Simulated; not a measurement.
# (CdS)2(CdSe)1 [001] superlattice, started as zinc blende: phonon inputs changed

Which inputs matter for the phonons of (CdS)2(CdSe)1 [001] superlattice, started as zinc blende, and which break the run?

Method: DFT PBEsol, scalar-relativistic, plane waves, PAW.

The structure was built from a prototype and need not be the compound's stable phase.

## (1) The structure

It takes space group I-4m2 (No. 119, tetragonal). Conventional cell: a = 4.180 Å, b = 4.180 Å, c = 17.717 Å, α = 90.00°, β = 90.00°, γ = 90.00°. Cd has 2 S at 2.53 Å and 2 Se at 2.62 Å nearest. Nearest to Cd lie 4 S at 2.53 Å. S has 4 Cd at 2.53 Å nearest. Nearest to Se lie 4 Cd at 2.62 Å. Farther neighbours and most contacts between anions are not listed.

## (2) Zone-centre response

The cell comes from relaxations at this level that are not shown. The zone centre is the only wavevector solved here; it holds the modes that light can see, as far as symmetry allows. The response to a homogeneous field gives the Born charges and the dielectric tensor, and its change with displacement the Raman tensors.

The input, input.yaml:

```yaml
crystal:
  lattice:
    - [2.9555293223, 2.9555293223, 0.0]
    - [-2.9555293223, 2.9555293223, 0.0]
    - [2.9555293223, 0.0, 8.8582676883]
  atoms:
    - { symbol: Cd, position: [-0.0056173596, 0.0056173596, 0.0112347193] }
    - { symbol: Cd, position: [0.3333333333, 0.6666666667, 0.3333333333] }
    - { symbol: Cd, position: [0.6722840263, 0.3277159737, 0.6554319474] }
    - { symbol: S, position: [0.4137966207, 0.0862033793, 0.1724067586] }
    - { symbol: S, position: [0.752870046, 0.747129954, 0.4942599081] }
    - { symbol: Se, position: [0.0833333333, 0.4166666667, 0.8333333333] }
kpoints:
  mp_grid: { grid: [8, 8, 8] }
hamiltonian:
  xc: pbesol
scf:
  occupations: { method: fixed }
output:
  eigenvalues: true
phonons:
  method: dfpt
  dielectric: true
  rigid_motions: translations
  raman: true
```

Started as:

```
$ dft run input.yaml --threads 4 --pin off --max-ram 14336MiB --backend cpu --events-out ev --progress --plain --runs-dir out
```

Numbers of over 12 decimals in the logs are rounded to 6 here.

Output:

```text
Warning: crystal.symmetry: narrowed to the stabiliser of the run's FFT grids — unitary ops 8 → 2. A phonons.method: dfpt run fills in the rows of the dynamical matrix that it does not solve by its symmetry operations, which is exact only for operations that map its FFT grids onto themselves: filled in by any other, the frequencies could depend on the order in which like atoms are typed, or, by more than the grids' own error, on where the crystal sits among the grids' points. Excluded: 6 operations. The run can therefore solve more perturbations, solve them on more k-points, or both, and cost more. [rest of the remark cut]
Engine: dft, aarch64-unknown-linux-gnu
Pseudopotentials: kind: paw
Pseudopotential: Cd, paw, valence charge 20, recommended cutoff 420 eV (normal), Cd.paw
Pseudopotential: S, paw, valence charge 6, recommended cutoff 420 eV (normal), S.paw
Pseudopotential: Se, paw, valence charge 16, recommended cutoff 420 eV (normal), Se.paw
Functional definition: PBEsol
  exchange = pbesol_x
  correlation = pbesol_c
Crystal: 6 atoms, lattice volume = 154.757 Å³
Basis set: ecut = 420 eV, 3001 PW (Γ), exchange–correlation on 60×60×144 points (8 copies of the dense FFT grid, shifted against one another)
Bands: 53, of which v1, the nominal top of the filled ones, is band 44 counted from 1 (43 counted from 0)
Symmetry: 8 space group operations
k-points: 260 of 512 (irreducible under 1 space group operation, time reversal used)
Non-local potential: Cd, projectors of the file, l = 0: 3, l = 1: 2, l = 2: 2, l = 3: 1
Non-local potential: S, projectors of the file, l = 0: 2, l = 1: 2, l = 2: 2
Non-local potential: Se, projectors of the file, l = 0: 2, l = 1: 2, l = 2: 3, l = 3: 1
PAW form: soft (Blöchl's): semilocal exchange-correlation on the pseudo side does not see the compensation charge
PAW frozen core: Cd, regenerated for the run's functional, and the local potential with it (the file was generated under x = pbe(κ = 0.804, μ = 0.219515), c = pbe(β = 0.066725))
PAW frozen core: S, regenerated for the run's functional, and the local potential with it (the file was generated under x = pbe(κ = 0.804, μ = 0.219515), c = pbe(β = 0.066725))
PAW frozen core: Se, regenerated for the run's functional, and the local potential with it (the file was generated under x = pbe(κ = 0.804, μ = 0.219515), c = pbe(β = 0.066725))
PAW one-centre angular grid: Cd, 590 points (default); XC on 64 Gauss nodes
PAW one-centre angular grid: S, 110 points (default); XC on 64 Gauss nodes
PAW one-centre angular grid: Se, 590 points (default); XC on 64 Gauss nodes
Initial density: superposition of atomic densities (neutral atoms: chi_scale 0, normalization atom), corrected by the library's trained network
Initial wavefunctions: pseudopotential atomic-orbital guess
Functional: x = pbesol(κ = 0.804, μ = 0.123457), c = pbesol(β = 0.046)
SCF iter   1: F=—  HF=-31749.843102 eV  |F-HF|=—  |Δ(HF+E_count)|=         —  Δρ=4.97e-3  dr2=5.08e-2  ethr=1.77e-3  ⟨swp⟩=5.0  Hψ=41292  notcnv=0  defer=1772
preconditioner: auto → Resta (q_TF=auto, 2.483 Å⁻¹)  ε∞=4.6  [insulator: Δε(μ)=0.724 eV  Ē_g=11.490 eV  n_scr=42 (ndim 8)  ℏωp=21.9 eV  f_vac=0.157  ε∞_Penn≈4.6]
SCF iter   2: F=—  HF=-31749.830621 eV  |F-HF|=—  |Δ(HF+E_count)|=   1.25e-2  Δρ=1.88e-3  dr2=8.75e-3  ethr=5.78e-5  ⟨swp⟩=3.0  Hψ=23688  notcnv=0  defer=1820
SCF iter   3: F=—  HF=-31749.828582 eV  |F-HF|=—  |Δ(HF+E_count)|=   2.04e-3  Δρ=5.08e-4  dr2=5.83e-4  ethr=9.95e-6  ⟨swp⟩=2.0  Hψ=20083  notcnv=0  defer=1820
SCF iter   4: F=—  HF=-31749.828703 eV  |F-HF|=—  |Δ(HF+E_count)|=   1.21e-4  Δρ=2.20e-4  dr2=1.13e-4  ethr=6.63e-7  ⟨swp⟩=2.0  Hψ=21421  notcnv=0  defer=1820
SCF iter   5: F=—  HF=-31749.828778 eV  |F-HF|=—  |Δ(HF+E_count)|=   7.54e-5  Δρ=8.37e-5  dr2=1.58e-5  ethr=1.28e-7  ⟨swp⟩=2.0  Hψ=21224  notcnv=0  defer=888
SCF iter   6: F=—  HF=-31749.828805 eV  |F-HF|=—  |Δ(HF+E_count)|=   2.62e-5  Δρ=3.47e-5  dr2=1.79e-6  ethr=1.80e-8  ⟨swp⟩=2.0  Hψ=21224  notcnv=0  defer=888
SCF iter   7: F=—  HF=-31749.828812 eV  |F-HF|=—  |Δ(HF+E_count)|=   7.78e-6  Δρ=9.50e-6  dr2=1.23e-7  ethr=2.04e-9  ⟨swp⟩=2.0  Hψ=21232  notcnv=0  defer=876
SCF iter   8: F=—  HF=-31749.828813 eV  |F-HF|=—  |Δ(HF+E_count)|=   2.64e-7  Δρ=2.04e-6  dr2=6.21e-9  ethr=1.40e-10  ⟨swp⟩=2.0  Hψ=21420  notcnv=0  defer=876
SCF iter   9: F=—  HF=-31749.828813 eV  |F-HF|=—  |Δ(HF+E_count)|=   1.78e-8  Δρ=4.38e-7  dr2=5.17e-10  ethr=7.05e-12  ⟨swp⟩=2.0  Hψ=21224  notcnv=0  defer=876
SCF iter  10: F=-31749.828813 eV  HF=-31749.828813 eV  |F-HF|=7.28e-11  |Δ(HF+E_count)|=  7.06e-10  Δρ=1.41e-7  dr2=5.64e-11  ethr=1.00e-12  ⟨swp⟩=12.4  Hψ=79303  notcnv=0
SCF 1 converged in 10 iterations: F = -31749.828813 eV  dr2 = 5.64e-11
  greatest PAW one-centre occupation: 1.000 electrons in one spin orbital (limit 2), on the Cd atom at site 2 (counted from 0), in its partial waves of l = 0
NSCF: frozen V_eff on 3 k-points
DFPT response loops at Γ: preconditioner auto → Resta (q_TF=auto, 2.483 Å⁻¹)  ε∞=8.8 (no band partly filled); β = 1.00, the filter's whole step (`scf.mixing.beta` (0.50) is not read by the response loops at its default; to damp them type it under 1.00, their step now; it binds the ground state too); Broyden in place of MSR1
── the response to a field inside a basis, on 10×10×8 k-points: an SCF that follows is theirs, and a resumed run solves both again ──
Bands: 45, of which v1, the nominal top of the filled ones, is band 44 counted from 1 (43 counted from 0)
k-points: 220
Initial density: handed on by an earlier stage of this run
Initial wavefunctions: pseudopotential atomic-orbital guess (no wavefunctions were taken with the density)
Eigensolver: Dense (220 Hₖ)
SCF iter   1: F=—  HF=-31749.744484 eV  |F-HF|=—  |Δ(HF+E_count)|=         —  Δρ=2.87e-4  dr2=3.36e-5  ethr=1.00e-1
preconditioner: auto → Resta (q_TF=auto, 2.483 Å⁻¹)  ε∞=6.6  [insulator: Δε(μ)=0.812 eV  Ē_g=9.310 eV  n_scr=42 (ndim 8)  ℏωp=21.9 eV  f_vac=0.148  ε∞_Penn≈6.6]
SCF iter   2: F=—  HF=-31749.744504 eV  |F-HF|=—  |Δ(HF+E_count)|=   1.98e-5  Δρ=1.53e-4  dr2=9.70e-6  ethr=3.82e-8
SCF iter   3: F=—  HF=-31749.744513 eV  |F-HF|=—  |Δ(HF+E_count)|=   9.81e-6  Δρ=2.04e-5  dr2=6.40e-7  ethr=1.10e-8
SCF iter   4: F=—  HF=-31749.744514 eV  |F-HF|=—  |Δ(HF+E_count)|=   2.44e-7  Δρ=6.93e-6  dr2=1.32e-7  ethr=7.28e-10
SCF iter   5: F=—  HF=-31749.744514 eV  |F-HF|=—  |Δ(HF+E_count)|=   9.72e-8  Δρ=2.51e-6  dr2=1.33e-8  ethr=1.50e-10
SCF iter   6: F=—  HF=-31749.744514 eV  |F-HF|=—  |Δ(HF+E_count)|=   1.34e-8  Δρ=5.83e-7  dr2=4.88e-10  ethr=1.52e-11
SCF iter   7: F=—  HF=-31749.744514 eV  |F-HF|=—  |Δ(HF+E_count)|=  7.35e-10  Δρ=2.39e-7  dr2=9.68e-11  ethr=1.00e-12
SCF iter   8: F=-31749.744514 eV  HF=-31749.744514 eV  |F-HF|=3.64e-12  |Δ(HF+E_count)|=  8.37e-11  Δρ=6.63e-8  dr2=7.59e-12  ethr=1.00e-12
SCF 1 converged in 8 iterations: F = -31749.744514 eV  dr2 = 7.59e-12
  greatest PAW one-centre occupation: 1.000 electrons in one spin orbital (limit 2), on the Cd atom at site 1 (counted from 0), in its partial waves of l = 0
DFPT response loops at Γ: preconditioner auto → Resta (q_TF=auto, 2.483 Å⁻¹)  ε∞=8.6 (no band partly filled); β = 1.00, the filter's whole step (`scf.mixing.beta` (0.50) is not read by the response loops at its default; to damp them type it under 1.00, their step now; it binds the ground state too); Broyden in place of MSR1
DFPT response loops at Γ: mixed as the last ones told, above
WARN: field response: ε∞ stands inside a basis, on 10×10×8 points; the force constants stand on the 8×8×8 k-mesh, whose period is 9.01 times the interband length at k = (0.0000, 0.0000, 0.0000), direct gap 0.777 eV, under 14: take them and everything formed from them as unconverged, and compare with a denser kpoints.mp_grid
SCF converged after 10 iterations
Free energy (F): -31749.828813 eV
Harris-Foulkes:  -31749.828813 eV  (|F-HF|=7.28e-11)
Internal energy: -31749.828813 eV  (E = F + TS)
E sigma→0 (E₀):  -31749.828813 eV
Fermi energy:    7.101102 eV
--- Per-component energies (eV) ---
  E_band       = -1908.648343
  E_kinetic    = 1846.154417
  E_local      = -14628.956310  (includes V_loc(G=0)·N_el)
  E_nonlocal   = -425.296277
  E_hartree    = 6822.817357
  E_xc         = -821.078555
  E_vxc        = -934.813431  (∫ρ·V_xc dr)
  E_paw        = -15078.168612  (= ΣΔE_a)
  E_vpaw       = -1411.370902  (= ΣTr[D̂ρ^β])
  E_aug_tail   = -0.000531  (compensation charges beyond the density's cutoff)
  E_ewald      = -9467.458529
  E_core_change = 2.158228  (= ΣΔE_core)
  E_smearing   = -0.000000  (= −TS)
  E_closure    = 0.000000  (closes the sum)
  Σ components = -31749.828813   (vs F -31749.828813, Δ=0.00e0)
--- Band table (eV; the first three rows and the last of 260) ---
  k-point 0: bands = [... 40 lower, 5.7168, 7.0479, 7.1011, 7.1011, 7.8781, 10.5712, 10.7215, 11.0972, ... 5 higher]
  k-point 1: bands = [... 40 lower, 5.8160, 6.8031, 7.0630, 7.0630, 8.1382, 10.4986, 10.6837, 11.1129, ... 5 higher]
  k-point 2: bands = [... 40 lower, 6.0104, 6.3712, 6.9566, 6.9566, 8.6126, 10.3651, 10.5050, 11.1157, ... 5 higher]
  k-point 259: bands = [... 40 lower, 4.8656, 4.9304, 5.1676, 5.2226, 10.2933, 11.1135, 11.4906, 11.5838, ... 5 higher]
--- Phonons (Γ-DFPT): 12 representative perturbations + reference, on 260 of 512 k-points (Σ response iterations 45) ---
  ASR residual: 3.889e-5 → 0.000e0 eV/Å²; symmetrization residual: 1.187e-5 eV/Å²
  The last average, over the group as it would stand without the narrowing to the FFT grids, took up to 3.362e-6 eV/Å² of the zone centre's force constants
  ASR residual per site (eV/Å²): 3.14e-5 2.59e-5 3.14e-5 3.89e-5 3.89e-5 8.24e-6
  Γ frequencies (cm⁻¹): 0.00 0.00 0.00 43.10 43.10 52.13 52.13 117.15 124.50 176.45 176.45 185.64 241.56 241.56 246.15 263.09 263.09 278.95
  ε∞ (high-frequency dielectric tensor):
        7.015357     0.000000    -0.000000
        0.000000     7.015357    -0.000000
       -0.000000    -0.000000     6.945280
  ε⁰ (static dielectric tensor: ions relaxed, cell fixed):
       10.501505    -0.000000    -0.000000
       -0.000000    10.501505     0.000000
       -0.000000     0.000000    10.430664
  ε⁰ − ε∞ (ionic part):
        3.486148    -0.000000    -0.000000
       -0.000000     3.486148     0.000000
       -0.000000     0.000000     3.485384
  softest optical mode at Γ: 43.10 cm⁻¹; the repairs (sum rule, projections) moved no ω² at Γ by more than (1.64 cm⁻¹)²
  Born effective charges Z* (e; rows j = field, columns β = displacement):
    site 0:
         2.18426   -0.02553   -0.00000
        -0.02553    2.18426   -0.00000
        -0.00000   -0.00000    2.16074
    site 1:
         2.20990   -0.00000   -0.00000
        -0.00000    2.20990   -0.00000
        -0.00000   -0.00000    2.25636
    site 2:
         2.18426    0.02553   -0.00000
         0.02553    2.18426   -0.00000
         0.00000   -0.00000    2.16074
    site 3:
        -2.28118   -0.00988    0.00000
        -0.00988   -2.28118    0.00000
        -0.00000    0.00000   -2.24920
    site 4:
        -2.28118    0.00988    0.00000
         0.00988   -2.28118    0.00000
         0.00000    0.00000   -2.24920
    site 5:
        -2.01606   -0.00000   -0.00000
        -0.00000   -2.01606   -0.00000
        -0.00000   -0.00000   -2.07944
  Z* charge neutrality: 1.031e-2 e pre-enforcement
  solved inside a basis spanned on kpoints, on 10×10×8 k-points transformed towards the longest dipole: ε∞ is read to err by 2.6e-2, Z* by 2.4e-2 e (field_mesh: kpoints solves on kpoints); Z* is corrected for what the basis lacks
  Raman tensors (in the event stream and the table raman_tensors.tsv): an entry may err by 2.1e-1 Å², one of the second-order susceptibility by 1.4e0 pm/V (basis, points and sum rule); their sum over the sites missed zero by 1.054e-2 Å² ahead of its enforcement
  optical modes at Γ without the LO–TO term, one row a degenerate level:
      ω (cm⁻¹)  modes    IR ((D/Å)²/amu)  static Raman (Å⁴/amu)  depolarisation
         43.10      2             0.0015                 0.2144           0.750
         52.13      2             0.0003                 0.2671           0.750
        117.15      1             0.0486                 0.3833           0.750
        124.50      1             0.0000                30.2892           0.006
        176.45      2             7.0902                 2.3626           0.750
        185.64      1             4.8163                 0.5574           0.750
        241.56      2            16.1439                30.1419           0.750
        246.15      1             6.6405                23.5473           0.750
        263.09      2             0.0396                 0.6719           0.750
        278.95      1             0.0000                35.1436           0.012
  optical modes at Γ + LO–TO along q̂ = [1.0000, 0.0000, 0.0000]:
      ω (cm⁻¹)  modes    IR ((D/Å)²/amu)  static Raman (Å⁴/amu)  depolarisation
         43.10      1             0.0008                 0.1072           0.750
         43.11      1             0.0003                 0.0770           0.750
         52.13      1             0.0002                 0.1335           0.750
         52.13      1             0.0001                 0.1170           0.750
        117.15      1             0.0486                 0.3833           0.750
        124.50      1             0.0000                30.2892           0.006
        176.45      1             3.5451                 1.1813           0.750
        185.64      1             4.8163                 0.5574           0.750
        187.78      1             1.1599                 5.5718           0.750
        241.56      1             8.0720                15.0709           0.750
        246.15      1             6.6405                23.5473           0.750
        262.98      1             0.0462                 0.3022           0.750
        263.09      1             0.0198                 0.3360           0.750
        277.75      1            10.4313                10.7006           0.750
        278.95      1             0.0000                35.1436           0.012
  optical modes at Γ + LO–TO along q̂ = [0.0000, 1.0000, 0.0000]:
      ω (cm⁻¹)  modes    IR ((D/Å)²/amu)  static Raman (Å⁴/amu)  depolarisation
         43.10      1             0.0008                 0.1072           0.750
         43.11      1             0.0003                 0.0770           0.750
         52.13      1             0.0002                 0.1335           0.750
         52.13      1             0.0001                 0.1170           0.750
        117.15      1             0.0486                 0.3833           0.750
        124.50      1             0.0000                30.2892           0.006
        176.45      1             3.5451                 1.1813           0.750
        185.64      1             4.8163                 0.5574           0.750
        187.78      1             1.1599                 5.5718           0.750
        241.56      1             8.0720                15.0709           0.750
        246.15      1             6.6405                23.5473           0.750
        262.98      1             0.0462                 0.3022           0.750
        263.09      1             0.0198                 0.3360           0.750
        277.75      1            10.4313                10.7006           0.750
        278.95      1             0.0000                35.1436           0.012
  optical modes at Γ + LO–TO along q̂ = [0.0000, 0.0000, 1.0000]:
      ω (cm⁻¹)  modes    IR ((D/Å)²/amu)  static Raman (Å⁴/amu)  depolarisation
         43.10      2             0.0015                 0.2144           0.750
         52.13      2             0.0003                 0.2671           0.750
        117.39      1             0.0160                 0.9815           0.750
        124.50      1             0.0000                30.2892           0.006
        176.45      2             7.0902                 2.3626           0.750
        200.68      1             1.5991                13.7046           0.750
        241.56      2            16.1439                30.1419           0.750
        263.09      2             0.0396                 0.6719           0.750
        278.49      1             9.8902                 5.1537           0.750
        278.95      1             0.0000                35.1436           0.012
```

It took 61 min on 4 threads of Arm Neoverse V2, shared host; peak memory 7.5 GiB; 3.9 h of CPU time.

This step gave:

```yaml
gap_on_the_k_mesh: 0.7770 eV
volume_per_atom: 25.79 Å³
sum_rule_residual_before_enforcement: 3.89e-5 eV/Å²
miss_of_the_charge_sum_rule: 0.01031 e
estimated_error_of_the_dielectric_tensor: 0.02558
estimated_error_of_the_born_charges: 0.02441 e
point_group: -42m
highest_optical_mode_at_the_zone_centre_no_lo_to_term: 278.9 cm⁻¹
lowest_optical_zone_centre_mode: 43.1 cm⁻¹
mean_high_frequency_dielectric_constant: 6.992
largest_born_charge_third_of_the_trace: -2.271 e
mean_static_dielectric_constant: 10.48
top_of_the_zone_centre_spectrum_with_the_field: 278.9 cm⁻¹
```

(Continued in part 2 of 2.)

[Logs are printed without paths, hosts, clocks, repeated set-up lines and the standing remarks that a program may print on its own settings, such as how far it seeks lower states.]

[Hosts, paths, dates, database ids (printed as entryN), source tags and the programs' standing remarks are cut or masked in the printed files.]
